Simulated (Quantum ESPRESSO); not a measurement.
**Band extrema and thermoelectric coefficients of NaGeI3 (invented, perovskite type)**

How do electrons and holes move in NaGeI3 (invented, perovskite type)? Find the band edges, their curvature and the transport coefficients against doping.

Program: Quantum ESPRESSO 7.5. Level of theory: DFT PBE, scalar-relativistic, plane waves, GBRV ultrasoft pseudopotentials. Results are calculated unless marked as measured.

## (1) Starting point

Symmetry: Pm-3m, No. 221, cubic system. The conventional cell has a = 5.860 Å, b = 5.860 Å, c = 5.860 Å, α = 90.00°, β = 90.00°, γ = 90.00°. Nearest to Na lie 12 I at 4.14 Å. Ge has 6 I at 2.93 Å nearest. I has 2 Ge at 2.93 Å nearest. Farther neighbours and most contacts between anions are not listed.

## (2) A first look on a coarse mesh

A coarse mesh with broad smearing shows cheaply whether there is a gap and how far the cell is from rest. The later settings follow from it.

Input file probe.in:

```
&CONTROL
  calculation = 'scf'
  prefix      = 'x'
  outdir      = './tmp'
  pseudo_dir  = './pseudo'
  tprnfor     = .true.
  tstress     = .true.
  verbosity   = 'high'
/
&SYSTEM
  ibrav       = 0
  nat         = 5
  ntyp        = 3
  ecutwfc     = 45.0
  ecutrho     = 270.0
  occupations = 'smearing'
  smearing    = 'gaussian'
  degauss     = 0.01
/
&ELECTRONS
  conv_thr         = 1.0d-07
  mixing_beta      = 0.7
  electron_maxstep = 100
/
ATOMIC_SPECIES
 Na     22.9898  Na.upf
 Ge     72.6300  Ge.upf
 I     126.9045  I.upf
CELL_PARAMETERS angstrom
     5.860000000    0.000000000    0.000000000
     0.000000000    5.860000000    0.000000000
     0.000000000    0.000000000    5.860000000
ATOMIC_POSITIONS crystal
 Na     0.000000000   0.000000000   0.000000000
 Ge     0.500000000   0.500000000   0.500000000
 I      0.500000000   0.500000000   0.000000000
 I      0.500000000   0.000000000   0.500000000
 I      0.000000000   0.500000000   0.500000000
K_POINTS automatic
 4 4 4 0 0 0
```

Command:

```console
> OMP_NUM_THREADS=1 mpirun -n 4 pw.x -nk 4 -in probe.in > probe.out
```

Log:

```text
Program PWSCF v.7.5

     This program is part of the open-source Quantum ESPRESSO suite
     for quantum simulation of materials; please cite
         "P. Giannozzi et al., J. Phys.:Condens. Matter 21 395502 (2009);
         "P. Giannozzi et al., J. Phys.:Condens. Matter 29 465901 (2017);
         "P. Giannozzi et al., J. Chem. Phys. 152 154105 (2020);
     in publications or presentations arising from this work. More details at

     Message from routine setup:
     using ibrav=0 with symmetry is DISCOURAGED, use correct ibrav instead

     G-vector sticks info
     --------------------
     sticks:   dense  smooth     PW     G-vecs:    dense   smooth      PW
     Sum        2617    1757    505               101673    55467    8601

     Using Slab Decomposition

     bravais-lattice index     =            0
     lattice parameter (alat)  =      11.0738  a.u.
     unit-cell volume          =    1357.9677 (a.u.)^3
     number of atoms/cell      =            5
     number of atomic types    =            3
     number of electrons       =        44.00
     number of Kohn-Sham states=           26
     kinetic-energy cutoff     =      45.0000  Ry
     charge density cutoff     =     270.0000  Ry
     scf convergence threshold =      1.0E-07
     mixing beta               =       0.7000
     number of iterations used =            8  plain     mixing
     Exchange-correlation= SLA  PW   PBE  PBE
                           (   1   4   3   4   0   0   0)

     celldm(1)=  11.073795  celldm(2)=   0.000000  celldm(3)=   0.000000
     celldm(4)=   0.000000  celldm(5)=   0.000000  celldm(6)=   0.000000

     crystal axes: (cart. coord. in units of alat)
               a(1) = (   1.000000   0.000000   0.000000 )
               a(2) = (   0.000000   1.000000   0.000000 )
               a(3) = (   0.000000   0.000000   1.000000 )

     reciprocal axes: (cart. coord. in units 2 pi/alat)
               b(1) = (  1.000000  0.000000  0.000000 )
               b(2) = (  0.000000  1.000000  0.000000 )
               b(3) = (  0.000000  0.000000  1.000000 )

     PseudoPot. # 1 for Na read from file:
     ./pseudo/Na.upf
     Pseudo is Ultrasoft, Zval =  9.0
     Using radial grid of  819 points,  5 beta functions with:
                l(1) =   0
                l(2) =   0
                l(3) =   1
                l(4) =   1
                l(5) =   2
     Q(r) pseudized with  8 coefficients,  rinner =    1.250   1.250   1.250
                                                       1.250   1.250

     PseudoPot. # 2 for Ge read from file:
     ./pseudo/Ge.upf
     Pseudo is Ultrasoft + core correction, Zval = 14.0
     Using radial grid of  873 points,  6 beta functions with:
                l(1) =   0
                l(2) =   0
                l(3) =   1
                l(4) =   1
                l(5) =   2
                l(6) =   2
     Q(r) pseudized with  8 coefficients,  rinner =    1.400   1.400   1.400
                                                       1.400   1.400

     PseudoPot. # 3 for I  read from file:
     ./pseudo/I.upf
     Pseudo is Ultrasoft + core correction, Zval =  7.0
     Using radial grid of  893 points,  6 beta functions with:
                l(1) =   0
                l(2) =   0
                l(3) =   1
                l(4) =   1
                l(5) =   2
                l(6) =   2
     Q(r) pseudized with  8 coefficients,  rinner =    1.500   1.500   1.500
                                                       1.500   1.500

     atomic species   valence    mass     pseudopotential
     Na                9.00    22.98980     Na( 1.00)
     Ge               14.00    72.63000     Ge( 1.00)
     I                 7.00   126.90450     I ( 1.00)

     48 Sym. Ops., with inversion, found

                                    s                        frac. trans.

      isym =  1     identity

 cryst.   s( 1) = (     1          0          0      )
                  (     0          1          0      )
                  (     0          0          1      )

 cart.    s( 1) = (  1.0000000  0.0000000  0.0000000 )
                  (  0.0000000  1.0000000  0.0000000 )
                  (  0.0000000  0.0000000  1.0000000 )

      isym =  2     180 deg rotation - cart. axis [0,0,1]

 cryst.   s( 2) = (    -1          0          0      )
                  (     0         -1          0      )
                  (     0          0          1      )

 cart.    s( 2) = ( -1.0000000  0.0000000  0.0000000 )
                  (  0.0000000 -1.0000000  0.0000000 )
                  (  0.0000000  0.0000000  1.0000000 )

      isym =  3     180 deg rotation - cart. axis [0,1,0]

 cryst.   s( 3) = (    -1          0          0      )
                  (     0          1          0      )
                  (     0          0         -1      )

 cart.    s( 3) = ( -1.0000000  0.0000000  0.0000000 )
                  (  0.0000000  1.0000000  0.0000000 )
                  (  0.0000000  0.0000000 -1.0000000 )

      isym =  4     180 deg rotation - cart. axis [1,0,0]

 cryst.   s( 4) = (     1          0          0      )
                  (     0         -1          0      )
                  (     0          0         -1      )

 cart.    s( 4) = (  1.0000000  0.0000000  0.0000000 )
                  (  0.0000000 -1.0000000  0.0000000 )
                  (  0.0000000  0.0000000 -1.0000000 )

      isym =  5     180 deg rotation - cart. axis [1,1,0]

 cryst.   s( 5) = (     0          1          0      )
[...]
cart.    s( 5) = (  0.0000000  1.0000000  0.0000000 )
[...]
isym =  6     180 deg rotation - cart. axis [1,-1,0]

 cryst.   s( 6) = (     0         -1          0      )
[...]
cart.    s( 6) = (  0.0000000 -1.0000000  0.0000000 )
[...]
isym =  7      90 deg rotation - cart. axis [0,0,-1]

 cryst.   s( 7) = (     0         -1          0      )
[...]
cart.    s( 7) = (  0.0000000  1.0000000  0.0000000 )
[...]
isym =  8      90 deg rotation - cart. axis [0,0,1]

 cryst.   s( 8) = (     0          1          0      )
[...]
cart.    s( 8) = (  0.0000000 -1.0000000  0.0000000 )
[...]
isym =  9     180 deg rotation - cart. axis [1,0,1]

 cryst.   s( 9) = (     0          0          1      )
[...]
cart.    s( 9) = (  0.0000000  0.0000000  1.0000000 )
[...]
isym = 10     180 deg rotation - cart. axis [-1,0,1]

 cryst.   s(10) = (     0          0         -1      )
[...]
1.0000   1.0000   1.0000   1.0000   1.0000   1.0000   1.0000   1.0000
     1.0000   1.0000   1.0000   1.0000   1.0000   1.0000   0.0000   0.0000
     0.0000   0.0000

          k = 0.0000 0.0000-0.5000 (  6920 PWs)   bands (ev):

   -50.2759 -22.1742 -22.1742 -22.1742 -21.8741 -21.8740 -21.8641 -21.8641
   -21.8641  -9.6454  -9.1338  -8.7973  -4.3731  -1.2433  -1.2433   0.4606
     1.0673   1.0673   1.3100   1.6068   1.6068   2.0992   4.3398   6.5207
     6.8746   8.3742

     occupation numbers
     1.0000   1.0000   1.0000   1.0000   1.0000   1.0000   1.0000   1.0000
[...]
0.0000   0.0000

          k = 0.0000 0.2500 0.2500 (  6923 PWs)   bands (ev):

[...]
6.5122   7.9159

     occupation numbers
[...]
0.0000   0.0000

          k = 0.0000 0.2500-0.5000 (  6904 PWs)   bands (ev):

[...]
6.3860   7.4940

     occupation numbers
[...]
0.0000   0.0000

          k = 0.0000-0.5000-0.5000 (  6968 PWs)   bands (ev):

[...]
6.2006   8.1696

     occupation numbers
[...]
0.0000   0.0000

          k = 0.2500 0.2500 0.2500 (  6935 PWs)   bands (ev):

[...]
6.2417   6.4883

     occupation numbers
[...]
0.0000   0.0000

          k = 0.2500 0.2500-0.5000 (  6906 PWs)   bands (ev):

[...]
6.1672   6.4027

     occupation numbers
[...]
0.0000   0.0000

          k = 0.2500-0.5000-0.5000 (  6936 PWs)   bands (ev):

[...]
5.4478   6.2261

     occupation numbers
[...]
1.0000   1.0000   1.0000   1.0000   1.0000   1.0000   1.0000   1.0000
     1.0000   1.0000   1.0000   1.0000   1.0000   1.0000   0.0000   0.0000
     0.0000   0.0000

          k =-0.5000-0.5000-0.5000 (  6872 PWs)   bands (ev):

   -50.2759 -22.1742 -22.1742 -22.1742 -21.8739 -21.8739 -21.8642 -21.8642
   -21.8642  -9.1133  -9.1133  -9.1133  -6.0065   0.0250   0.0250   0.0250
     1.3687   1.3687   2.3159   2.3159   2.3159   3.4409   3.7924   3.7924
     3.7924   5.0065

     occupation numbers
     1.0000   1.0000   1.0000   1.0000   1.0000   1.0000   1.0000   1.0000
     1.0000   1.0000   1.0000   1.0000   1.0000   1.0000   1.0000   1.0000
     1.0000   1.0000   1.0000   1.0000   1.0000   0.9429   0.0190   0.0190
     0.0190   0.0000

     the Fermi energy is     3.5928 ev

!    total energy              =    -506.14342493 Ry
     estimated scf accuracy    <       0.00000007 Ry
     smearing contrib. (-TS)   =      -0.00005614 Ry
     internal energy E=F+TS    =    -506.14336879 Ry

     The total energy is F=E-TS. E is the sum of the following terms:
     one-electron contribution =    -282.18490215 Ry
     hartree contribution      =     161.15131010 Ry
     xc contribution           =    -217.78099332 Ry
     ewald contribution        =    -167.32878342 Ry

     convergence has been achieved in   6 iterations

     Forces acting on atoms (cartesian axes, Ry/au):

     atom    1 type  1   force =     0.00000000    0.00000000    0.00000000
     atom    2 type  2   force =     0.00000000    0.00000000    0.00000000
     atom    3 type  3   force =     0.00000000    0.00000000    0.00000000
     atom    4 type  3   force =     0.00000000    0.00000000    0.00000000
     atom    5 type  3   force =     0.00000000    0.00000000    0.00000000
     The non-local contrib.  to forces
     atom    1 type  1   force =     0.00000000    0.00000000    0.00000000
     atom    2 type  2   force =     0.00000000    0.00000000    0.00000000
     atom    3 type  3   force =     0.00000000    0.00000000    0.00000000
     atom    4 type  3   force =     0.00000000    0.00000000    0.00000000
     atom    5 type  3   force =     0.00000000    0.00000000    0.00000000
     The ionic contribution  to forces
     atom    1 type  1   force =    -0.00000000   -0.00000000   -0.00000000
     atom    2 type  2   force =     0.00000000    0.00000000    0.00000000
     atom    3 type  3   force =     0.00000000    0.00000000   -0.00000000
     atom    4 type  3   force =     0.00000000   -0.00000000    0.00000000
     atom    5 type  3   force =    -0.00000000    0.00000000    0.00000000
     The local contribution  to forces
     atom    1 type  1   force =    -0.00000000    0.00000000    0.00000000
[...]
The core correction contribution to forces
[...]
The Hubbard contrib.    to forces
[...]
atom    3 type  3   force =     0.00000000    0.00000000    0.00000000
     atom    4 type  3   force =     0.00000000    0.00000000    0.00000000
     atom    5 type  3   force =     0.00000000    0.00000000    0.00000000
     The SCF correction term to forces
     atom    1 type  1   force =     0.00000000    0.00000000   -0.00000000
     atom    2 type  2   force =    -0.00000000    0.00000000    0.00000000
     atom    3 type  3   force =     0.00000000   -0.00000000   -0.00000000
     atom    4 type  3   force =    -0.00000000    0.00000000    0.00000000
     atom    5 type  3   force =     0.00000000    0.00000000    0.00000000

     Total force =     0.000000     Total SCF correction =     0.000000

     Computing stress (Cartesian axis) and pressure

          total   stress  (Ry/bohr**3)                   (kbar)     P=        6.05
   0.00004110   0.00000000   0.00000000            6.05        0.00        0.00
   0.00000000   0.00004110   0.00000000            0.00        6.05        0.00
   0.00000000   0.00000000   0.00004110            0.00        0.00        6.05

     kinetic stress (kbar)   3733.84      0.00      0.00
                                0.00   3733.84      0.00
                                0.00      0.00   3733.84

     local   stress (kbar)    293.78     -0.00     -0.00
                               -0.00    293.78     -0.00
                               -0.00     -0.00    293.78

     nonloc. stress (kbar)  -1354.47      0.00      0.00
                                0.00  -1354.47      0.00
                                0.00      0.00  -1354.47

     hartree stress (kbar)   5819.03      0.00     -0.00
                                0.00   5819.03     -0.00
                               -0.00     -0.00   5819.03

     exc-cor stress (kbar)  14973.79     -0.00     -0.00
                               -0.00  14973.79      0.00
                               -0.00      0.00  14973.79

     corecor stress (kbar) -17417.83      0.00      0.00
                                0.00 -17417.83     -0.00
                                0.00     -0.00 -17417.83

     ewald   stress (kbar)  -6042.10     -0.00     -0.00
                               -0.00  -6042.10     -0.00
                               -0.00     -0.00  -6042.10

     hubbard stress (kbar)      0.00      0.00      0.00
                                0.00      0.00      0.00
                                0.00      0.00      0.00

     DFT-D   stress (kbar)      0.00      0.00      0.00
[...]
XDM     stress (kbar)      0.00      0.00      0.00
[...]
dft-nl  stress (kbar)      0.00      0.00      0.00
                                0.00      0.00      0.00
                                0.00      0.00      0.00

     TS-vdW  stress (kbar)      0.00      0.00      0.00
                                0.00      0.00      0.00
                                0.00      0.00      0.00

     MDB     stress (kbar)      0.00      0.00      0.00
                                0.00      0.00      0.00
                                0.00      0.00      0.00

     3D-RISM stress (kbar)      0.00      0.00      0.00
                                0.00      0.00      0.00
                                0.00      0.00      0.00

     Writing all to output data dir ./tmp/x.save/ :
     XML data file, charge density, pseudopotentials, collected wavefunctions

   JOB DONE.
```

It took 12 s on 4 MPI ranks of Arm Neoverse V2, shared host; peak memory 0.19 GiB; 46 s of CPU time.

This step gave:

- free energy: -6886.4321 eV
- energy per atom: -1377.2863 eV
- volume per atom: 40.25 Å³
- pressure: 0.605 GPa
- gap on the ground-state mesh: 0.3515 eV

The cell starts near rest (0.6 GPa), and the mesh shows a gap of 0.35 eV.

[end of part 1 of 5]

[Launcher and loader lines and one remark on files are left out of these logs.]

[Logs are printed without paths, hosts, clocks, repeated set-up lines and the standing remarks that a program may print on its own settings, such as how far it seeks lower states.]

[Hosts, paths, dates, database ids (printed as entryN), source tags and the programs' standing remarks are cut or masked in the printed files.]
